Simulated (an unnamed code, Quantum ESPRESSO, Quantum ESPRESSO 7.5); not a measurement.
# Ballistic transmission: 1 layers of graphene between Cu(111) leads, 2.3 Å off each face

Wanted: the transmission near the Fermi level and the conductance of this junction: 1 layers of graphene between Cu(111) leads, 2.3 Å off each face.

Calculated with Quantum ESPRESSO 7.5; plane-wave DFT, PBE, GBRV ultrasoft pseudopotentials (cross-check by the unnamed code with PAW datasets).

## (1) Set-up

The cell holds 15 atoms: 13 Cu and 2 C. Its edges and angles: a = 2.574 Å, b = 2.574 Å, c = 29.819 Å, α = 90.0°, β = 90.0°, γ = 60.0°. It derives from C. Regions: left lead, 6 atoms (6 Cu); channel, 3 atoms (2 C and 1 Cu); right lead, 6 atoms (6 Cu). The structure is stacked along c, and the current runs across the ab planes.

## (2) SCF with pw.x

One periodic cell holds a stretch of lead, the junction and more lead; the atoms stay as built.

Input file scf.in:

```
&control
  prefix = 'scf'
  outdir = './out'
  pseudo_dir = './pseudo'
  calculation = 'scf'
  tprnfor = .true.
/
&system
  ibrav = 0
  nat = 15
  ntyp = 2
  ecutwfc = 40
  ecutrho = 200
  occupations = 'smearing'
  smearing = 'mv'
  degauss = 0.01
/
&electrons
  conv_thr = 1e-07
  mixing_beta = 0.25
  electron_maxstep = 120
  mixing_mode = 'local-TF'
/
ATOMIC_SPECIES
  Cu  63.5460  cu_pbe_v1.2.uspp.F.UPF
  C   12.0110  c_pbe_v1.2.uspp.F.UPF
CELL_PARAMETERS angstrom
  2.57386868351903 0.00000000000000 0.00000000000000
  1.28693434175952 2.22903566593269 0.00000000000000
  0.00000000000000 0.00000000000000 29.81865975820286
ATOMIC_POSITIONS crystal
  Cu  0.000000000000 0.000000000000 0.000000000000
  Cu  0.333333333000 0.333333333000 0.070477848330
  Cu  0.666666667000 0.666666667000 0.140955696661
  Cu  0.000000000000 0.000000000000 0.211433544991
  Cu  0.333333333000 0.333333333000 0.281911393321
  Cu  0.666666667000 0.666666667000 0.352389241651
  C   0.666666667000 0.666666667000 0.429522151670
  C   0.000000000000 0.000000000000 0.429522151670
  Cu  0.666666667000 0.666666667000 0.506655061688
  Cu  0.000000000000 0.000000000000 0.577132910018
  Cu  0.333333333000 0.333333333000 0.647610758349
  Cu  0.666666667000 0.666666667000 0.718088606679
  Cu  0.000000000000 0.000000000000 0.788566455009
  Cu  0.333333333000 0.333333333000 0.859044303339
  Cu  0.666666667000 0.666666667000 0.929522151670
K_POINTS automatic
  11 11 1 0 0 0
```

Launch:

```console
OMP_NUM_THREADS=1 mpirun -n 4 pw.x -nk 4 -in scf.in > scf.out
```

The log of the run:

```text
Program PWSCF v.7.5 starts
[citation notice left out]

     Parallel version (MPI & OpenMP), running on       4 processor cores
     Number of MPI processes:                 4
     Threads/MPI process:                     1

     MPI processes distributed on     1 nodes
[...]
Current dimensions of program PWSCF are:
     Max number of different atomic species (ntypx) = 10
     Max number of k-points (npk) =  40000
     Max angular momentum in pseudopotentials (lmaxx) =  4
     Message from routine setup:
     using ibrav=0 with symmetry is DISCOURAGED, use correct ibrav instead

     K-points division:     npool     =       4
     Subspace diagonalization in iterative solution of the eigenvalue problem:
     a serial algorithm will be used

     G-vector sticks info
     --------------------
     sticks:   dense  smooth     PW     G-vecs:    dense   smooth      PW
     Sum         313     253     85                54769    39359    7547

     Using Slab Decomposition

     bravais-lattice index     =            0
     lattice parameter (alat)  =       4.8639  a.u.
     unit-cell volume          =    1154.4845 (a.u.)^3
     number of atoms/cell      =           15
     number of atomic types    =            2
     number of electrons       =       255.00
     number of Kohn-Sham states=          154
     kinetic-energy cutoff     =      40.0000  Ry
     charge density cutoff     =     200.0000  Ry
     scf convergence threshold =      1.0E-07
     mixing beta               =       0.2500
     number of iterations used =            8  local-TF  mixing
     Exchange-correlation= SLA  PW   PBE  PBE
                           (   1   4   3   4   0   0   0)

     celldm(1)=   4.863907  celldm(2)=   0.000000  celldm(3)=   0.000000
     celldm(4)=   0.000000  celldm(5)=   0.000000  celldm(6)=   0.000000

     crystal axes: (cart. coord. in units of alat)
               a(1) = (   1.000000   0.000000   0.000000 )
               a(2) = (   0.500000   0.866025   0.000000 )
               a(3) = (   0.000000   0.000000  11.585152 )

     reciprocal axes: (cart. coord. in units 2 pi/alat)
               b(1) = (  1.000000 -0.577350  0.000000 )
               b(2) = (  0.000000  1.154701  0.000000 )
               b(3) = (  0.000000  0.000000  0.086317 )

     PseudoPot. # 1 for Cu read from file:
     ./pseudo/cu_pbe_v1.2.uspp.F.UPF
     Pseudo is Ultrasoft + core correction, Zval = 19.0
     Generated by new atomic code, or converted to UPF format
     Using radial grid of  867 points,  6 beta functions with:
                l(1) =   0
                l(2) =   0
                l(3) =   1
                l(4) =   1
                l(5) =   2
                l(6) =   2
     Q(r) pseudized with  8 coefficients,  rinner =    1.150   1.150   1.150
                                                       1.150   1.150

     PseudoPot. # 2 for C  read from file:
     ./pseudo/c_pbe_v1.2.uspp.F.UPF
     Pseudo is Ultrasoft + core correction, Zval =  4.0
     Generated by new atomic code, or converted to UPF format
     Using radial grid of  721 points,  4 beta functions with:
                l(1) =   0
                l(2) =   0
                l(3) =   1
                l(4) =   1
     Q(r) pseudized with  8 coefficients,  rinner =    1.100   1.100   1.100

     atomic species   valence    mass     pseudopotential
     Cu               19.00    63.54600     Cu( 1.00)
     C                 4.00    12.01100     C ( 1.00)

      6 Sym. Ops. (no inversion) found

   Cartesian axes

     site n.     atom                  positions (alat units)
         1        Cu     tau(   1) = (   0.0000000   0.0000000   0.0000000  )
         2        Cu     tau(   2) = (   0.5000000   0.2886751   0.8164966  )
         3        Cu     tau(   3) = (   1.0000000   0.5773503   1.6329932  )
         4        Cu     tau(   4) = (   0.0000000   0.0000000   2.4494897  )
         5        Cu     tau(   5) = (   0.5000000   0.2886751   3.2659863  )
         6        Cu     tau(   6) = (   1.0000000   0.5773503   4.0824829  )
         7        C      tau(   7) = (   1.0000000   0.5773503   4.9760794  )
         8        C      tau(   8) = (   0.0000000   0.0000000   4.9760794  )
         9        Cu     tau(   9) = (   1.0000000   0.5773503   5.8696759  )
        10        Cu     tau(  10) = (   0.0000000   0.0000000   6.6861724  )
        11        Cu     tau(  11) = (   0.5000000   0.2886751   7.5026690  )
        12        Cu     tau(  12) = (   1.0000000   0.5773503   8.3191656  )
        13        Cu     tau(  13) = (   0.0000000   0.0000000   9.1356622  )
        14        Cu     tau(  14) = (   0.5000000   0.2886751   9.9521588  )
        15        Cu     tau(  15) = (   1.0000000   0.5773503  10.7686554  )

     number of k points=    16  Marzari-Vanderbilt smearing, width (Ry)=  0.0100
                       cart. coord. in units 2pi/alat
        k(    1) = (   0.0000000   0.0000000   0.0000000), wk =   0.0165289
        k(    2) = (   0.0000000   0.1049728   0.0000000), wk =   0.0991736
        k(    3) = (   0.0000000   0.2099456   0.0000000), wk =   0.0991736
        k(    4) = (   0.0000000   0.3149183   0.0000000), wk =   0.0991736
        k(    5) = (   0.0000000   0.4198911   0.0000000), wk =   0.0991736
        k(    6) = (   0.0000000   0.5248639   0.0000000), wk =   0.0991736
        k(    7) = (   0.0909091   0.1574592   0.0000000), wk =   0.0991736
        k(    8) = (   0.0909091   0.2624319   0.0000000), wk =   0.1983471
        k(    9) = (   0.0909091   0.3674047   0.0000000), wk =   0.1983471
        k(   10) = (   0.0909091   0.4723775   0.0000000), wk =   0.1983471
[...]
k(   16) = (   0.2727273  -0.5773503   0.0000000), wk =   0.0991736

     Dense  grid:    54769 G-vectors     FFT dimensions: (  24,  24, 256)

     Smooth grid:    39359 G-vectors     FFT dimensions: (  20,  20, 240)

     Estimated max dynamical RAM per process >     187.95 MB

     Estimated total dynamical RAM >     711.69 MB

     Check: negative core charge=   -0.000001

     Initial potential from superposition of free atoms

     starting charge     241.9999, renormalised to     255.0000
     Starting wfcs are  177 randomized atomic wfcs

     total cpu time spent up to now is        3.4 secs

     per-process dynamical memory:   109.5 Mb

     Self-consistent Calculation

     iteration #  1     ecut=    40.00 Ry     beta= 0.25
     Davidson diagonalization with overlap
     ethr =  1.00E-02,  avg # of iterations =  8.4

     total cpu time spent up to now is       19.2 secs

[...]
-54.6039 -54.6018 -54.5990 -54.5982 -54.5947 -54.5896 -54.5885 -54.5882
   -54.5846 -54.5832 -54.5822 -54.5802 -54.5793 -54.5785 -54.5719 -54.5702
   -54.5676 -54.5659 -54.5658 -54.5637 -54.5635 -54.5631 -54.5610 -54.5607
   -54.5603 -54.5494 -54.5479 -54.5341  -3.8982   6.1735   7.0879   7.2675
     7.4554   7.8973   8.1722   8.4475   8.8215   9.1279   9.8368   9.8816
    10.1127  10.5833  10.6979  10.8380  10.8564  11.6938  11.7421  11.8115
    11.8670  11.8784  11.9107  11.9293  11.9753  12.0065  12.0538  12.1148
    12.1212  12.1788  12.2219  12.2400  12.2713  12.3007  12.3452  12.4004
    12.4082  12.4715  12.4942  12.4958  12.5150  12.5289  12.5826  12.5861
    12.6369  12.6475  12.6535  12.6604  12.6806  12.7109  12.7423  12.7495
    12.7805  12.7838  12.8073  12.8195  12.8786  12.8815  12.9183  12.9588
    13.0255  13.0442  13.1105  13.1618  13.1762  13.2374  13.2662  13.2867
    13.3459  13.3951  13.4314  13.5303  13.6060  13.6759  13.7141  13.7178
    13.8913  14.2493  14.8460  15.2241  16.2478  17.0056  18.7017  19.8919
    21.2867  21.4525  21.8043  22.5089  24.2044  24.5668  25.4332  25.6209
    27.8102  28.5848  28.6665  28.8139  29.1331  29.2520  29.6376  30.0526
    30.6785  31.0823

          k = 0.0000 0.3149 0.0000 (  4918 PWs)   bands (ev):

   -97.2410 -97.2395 -97.2349 -97.2243 -97.2184 -97.2148 -97.2122 -97.2094
   -97.2070 -97.2067 -97.2050 -97.1898 -97.1774 -54.6643 -54.6474 -54.6429
   -54.6424 -54.6392 -54.6374 -54.6350 -54.6339 -54.6318 -54.6240 -54.6221
   -54.6195 -54.6163 -54.6097 -54.6095 -54.6038 -54.6025 -54.6006 -54.6002
   -54.5973 -54.5944 -54.5903 -54.5890 -54.5869 -54.5851 -54.5809 -54.5776
   -54.5758 -54.5710 -54.5707 -54.5692 -54.5687 -54.5683 -54.5679 -54.5653
   -54.5650 -54.5616 -54.5529 -54.5393  -3.0000   6.2312   7.2305   8.2721
     8.4222   8.5940   8.9551   9.0472   9.2025   9.7000   9.9620  10.4261
    10.6924  10.9184  11.1218  11.1913  11.2502  11.3762  11.4101  11.4648
    11.5272  11.6159  11.6983  11.8164  11.8812  11.9051  11.9424  11.9966
    12.0174  12.0781  12.1006  12.1833  12.2502  12.3183  12.3762  12.4395
    12.4698  12.4855  12.4944  12.5162  12.5218  12.5614  12.5825  12.6013
    12.6628  12.6990  12.7110  12.7540  12.8291  12.8988  12.9495  12.9969
    13.0437  13.0693  13.0752  13.0991  13.1296  13.1336  13.1397  13.1531
    13.1824  13.2101  13.2506  13.2578  13.3075  13.3490  13.3876  13.4147
    13.4216  13.4630  13.5410  13.5615  13.6249  13.6938  13.7398  14.0470
    14.3634  14.9029  15.7362  16.2603  17.5616  18.2529  19.3172  19.9865
    20.6509  20.8407  22.5191  23.3650  24.3903  24.7738  25.0350  25.3251
    25.6117  25.7046  26.2249  26.4399  26.7414  26.7641  27.2869  27.4647
    28.4143  28.6738

          k = 0.0000 0.4199 0.0000 (  4940 PWs)   bands (ev):

   -97.2387 -97.2373 -97.2327 -97.2218 -97.2159 -97.2122 -97.2100 -97.2076
   -97.2052 -97.2048 -97.2033 -97.1878 -97.1753 -54.6650 -54.6625 -54.6584
   -54.6534 -54.6525 -54.6456 -54.6432 -54.6403 -54.6387 -54.6351 -54.6336
   -54.6297 -54.6268 -54.6219 -54.6174 -54.6146 -54.6106 -54.6090 -54.6052
   -54.6018 -54.5998 -54.5966 -54.5942 -54.5924 -54.5904 -54.5885 -54.5845
   -54.5818 -54.5810 -54.5758 -54.5740 -54.5734 -54.5723 -54.5718 -54.5696
   -54.5689 -54.5639 -54.5575 -54.5441  -1.7734   3.9947   8.4054   8.5505
     9.5907   9.6667   9.8054   9.9639  10.1243  10.3216  10.4520  10.5982
    10.7891  10.9347  11.0669  11.1326  11.1662  11.2036  11.2523  11.2648
    11.3052  11.4016  11.4928  11.6469  11.7687  11.9486  12.0827  12.1706
    12.1975  12.2718  12.3104  12.3387  12.3588  12.3729  12.3919  12.3982
    12.4327  12.4531  12.5020  12.5657  12.5974  12.6748  12.7081  12.7682
    12.8307  12.9564  12.9863  13.0165  13.1018  13.2176  13.2730  13.3283
    13.4025  13.4515  13.4647  13.4710  13.4731  13.4788  13.5113  13.5169
    13.5259  13.5388  13.5627  13.5769  13.5806  13.5882  13.5985  13.6008
    13.6568  13.6602  13.7200  13.7204  13.7432  13.7671  13.8701  14.5352
    15.0923  15.8248  16.6843  17.3590  17.6945  18.7378  19.5142  20.3289
    20.4470  20.8268  21.0815  21.4651  21.8833  22.1400  22.8924  23.2514
    23.4712  24.0030  24.3225  24.6135  25.2723  25.5291  26.1580  26.8909
    27.3429  27.8859

          k = 0.0000 0.5249 0.0000 (  4926 PWs)   bands (ev):

   -97.2374 -97.2360 -97.2313 -97.2204 -97.2143 -97.2106 -97.2087 -97.2065
   -97.2041 -97.2037 -97.2023 -97.1866 -97.1741 -54.6763 -54.6713 -54.6648
   -54.6633 -54.6598 -54.6551 -54.6511 -54.6487 -54.6473 -54.6431 -54.6413
   -54.6376 -54.6347 -54.6193 -54.6183 -54.6177 -54.6121 -54.6082 -54.6055
   -54.6030 -54.6018 -54.5977 -54.5974 -54.5954 -54.5935 -54.5933 -54.5912
   -54.5861 -54.5840 -54.5786 -54.5770 -54.5762 -54.5749 -54.5740 -54.5721
   -54.5711 -54.5650 -54.5603 -54.5469  -0.3315   2.0157   8.0641   9.7280
    10.2702  10.3332  10.4643  10.5175  10.5506  10.5768  10.6174  10.6836
    10.7137  10.8519  10.9239  10.9987  11.0321  11.0680  11.0859  11.1577
    11.1849  11.3068  11.4008  11.5641  11.7419  11.8727  12.0747  12.1560
    12.2498  12.2943  12.3118  12.3266  12.3565  12.3728  12.4083  12.4438
    12.5355  12.5555  12.6245  12.6665  12.8162  12.8326  12.9049  12.9476
    13.1271  13.1409  13.1963  13.2728  13.4271  13.4425  13.5298  13.5419
    13.6132  13.6544  13.6702  13.6728  13.6807  13.6875  13.6964  13.6981
    13.7039  13.7116  13.7399  13.7496  13.7610  13.7753  13.7974  13.8010
    13.8232  14.0524  14.4158  14.6760  14.8857  15.1567  15.3583  15.5112
    15.7485  16.4654  16.5657  17.2955  17.3645  17.6619  18.0509  19.1391
    19.3234  19.6685  20.0927  20.1337  20.5678  21.2529  21.8311  22.4051
    22.6055  22.9868  23.4618  23.7281  24.3181  24.7762  25.1593  25.9548
    26.3970  27.0962

[...]
the Fermi energy is    15.3445 ev

!    total energy              =   -5272.04786119 Ry
     estimated scf accuracy    <       0.00000008 Ry
     smearing contrib. (-TS)   =      -0.00052390 Ry
     internal energy E=F+TS    =   -5272.04733729 Ry

     The total energy is F=E-TS. E is the sum of the following terms:
     one-electron contribution =   -4600.38344134 Ry
     hartree contribution      =    2448.77092665 Ry
     xc contribution           =    -511.69507354 Ry
     ewald contribution        =   -2608.73974907 Ry

     convergence has been achieved in  19 iterations

     Forces acting on atoms (cartesian axes, Ry/au):

     atom    1 type  1   force =     0.00000000    0.00000000   -0.00035178
     atom    2 type  1   force =     0.00000000    0.00000000    0.00029095
     atom    3 type  1   force =     0.00000000    0.00000000   -0.00042226
     atom    4 type  1   force =     0.00000000    0.00000000   -0.00000174
     atom    5 type  1   force =     0.00000000    0.00000000    0.00670731
     atom    6 type  1   force =     0.00000000    0.00000000   -0.01951694
     atom    7 type  2   force =     0.00000000    0.00000000   -0.00077517
     atom    8 type  2   force =     0.00000000    0.00000000   -0.00052025
     atom    9 type  1   force =     0.00000000    0.00000000    0.01987952
     atom   10 type  1   force =     0.00000000    0.00000000   -0.00626149
     atom   11 type  1   force =     0.00000000    0.00000000    0.00063131
     atom   12 type  1   force =     0.00000000    0.00000000    0.00064035
     atom   13 type  1   force =     0.00000000    0.00000000   -0.00030695
     atom   14 type  1   force =     0.00000000    0.00000000    0.00012905
     atom   15 type  1   force =     0.00000000    0.00000000   -0.00012192

     Total force =     0.029368     Total SCF correction =     0.002497

[...]
=------------------------------------------------------------------------------=
   JOB DONE.
=------------------------------------------------------------------------------=
```

Elapsed: 3 min, on 4 MPI ranks of Arm Neoverse V1, shared host; peak memory 0.87 GiB.

Numbers from this step:

* free energy: -71729.8653 eV
* Fermi energy: 15.34 eV

The program's own clock; routines nest. Time by routine:

| routine | wall time (s) | calls |
| --- | --- | --- |
| PWSCF | 176.8 | 1 |
| electrons | 171.9 | 1 |
| c_bands | 155.3 | 19 |
| cegterg | 143.9 | 76 |
| h_psi | 56.31 | 371 |
| fftw | 28.49 | 67010 |
| vloc_psi | 27.79 | 371 |
| calbec | 20.81 | 463 |
| h_psi:calbec | 13.85 | 371 |
| s_psi | 13.84 | 371 |
| add_vuspsi | 13.83 | 371 |
| sum_band | 13.34 | 19 |
| cdiaghg | 11.45 | 367 |
| init_run | 3.21 | 1 |

The run needed 19 iterations to bring the estimated error under 1e-07 Ry; the largest force on any atom, held or free, is 0.51 eV/Å.

(Part 1 of 3 ends here.)

[Logs are printed without paths, hosts, clocks, repeated set-up lines and the standing remarks that a program may print on its own settings, such as how far it seeks lower states.]

[Hosts, paths, dates, database ids (printed as entryN), source tags and the programs' standing remarks are cut or masked in the printed files.]

[Maps of the electrostatic potential energy from the unnamed code leave out the sawtooth potential of an applied field or a dipole correction, so their vacuum need not be flat; planar profiles and work functions include it.]
